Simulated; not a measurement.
### 1T-PbCl2 monolayer in a perpendicular field

The cell holds 3 atoms: 2 Cl and 1 Pb. Cell: a = 4.367 Å, b = 4.367 Å, c = 21.072 Å, α = 90.0°, β = 90.0°, γ = 120.0°. Vacuum lies along c.

| Property | Result |
| --- | --- |
| method | plane-wave DFT, PBE-D4, built-in PAW (and 3 further levels or steps) |
| program | unnamed code |
| settings of one run | cutoff 420 eV, 18×18×1 k-mesh, smearing width 0.05 eV, 1 layers, stack 1T-PbCl2 monolayer |
| cost | 13 runs, 5.9 min in all on 2 threads of Arm Neoverse V2, shared host (the runs of this entry) |
| notes | The program’s warnings: xc potential rough in thin density. Semilocal functionals give gaps that are too small, and excitons are not included. The field series itself is without spin-orbit coupling. |
| gap without field | 3.14 eV |
| ionisation energy, upper face | 7.44 eV |
| electron affinity, upper face | 4.30 eV |
| equivalent conductor thickness, atoms held | 4.04 Å |
| equivalent conductor thickness, atoms relaxed | 4.65 Å |

The induced dipole equals that of a perfect conductor 4.04 Å thick, while the outer atoms lie 3.07 Å apart; an out-of-plane ε follows only once a thickness t is chosen, by 1 − 1/ε = 4.04 Å / t. The gap stays within 0.01 eV of 3.14 eV over the fields run, up to 0.25 V/Å in size.

[Hosts, paths, dates, database ids (printed as entryN), source tags and the programs' standing remarks are cut or masked in the printed files.]

[Maps of the electrostatic potential energy from the program leave out the sawtooth potential of an applied field or a dipole correction, so their vacuum need not be flat; planar profiles and work functions include it.]
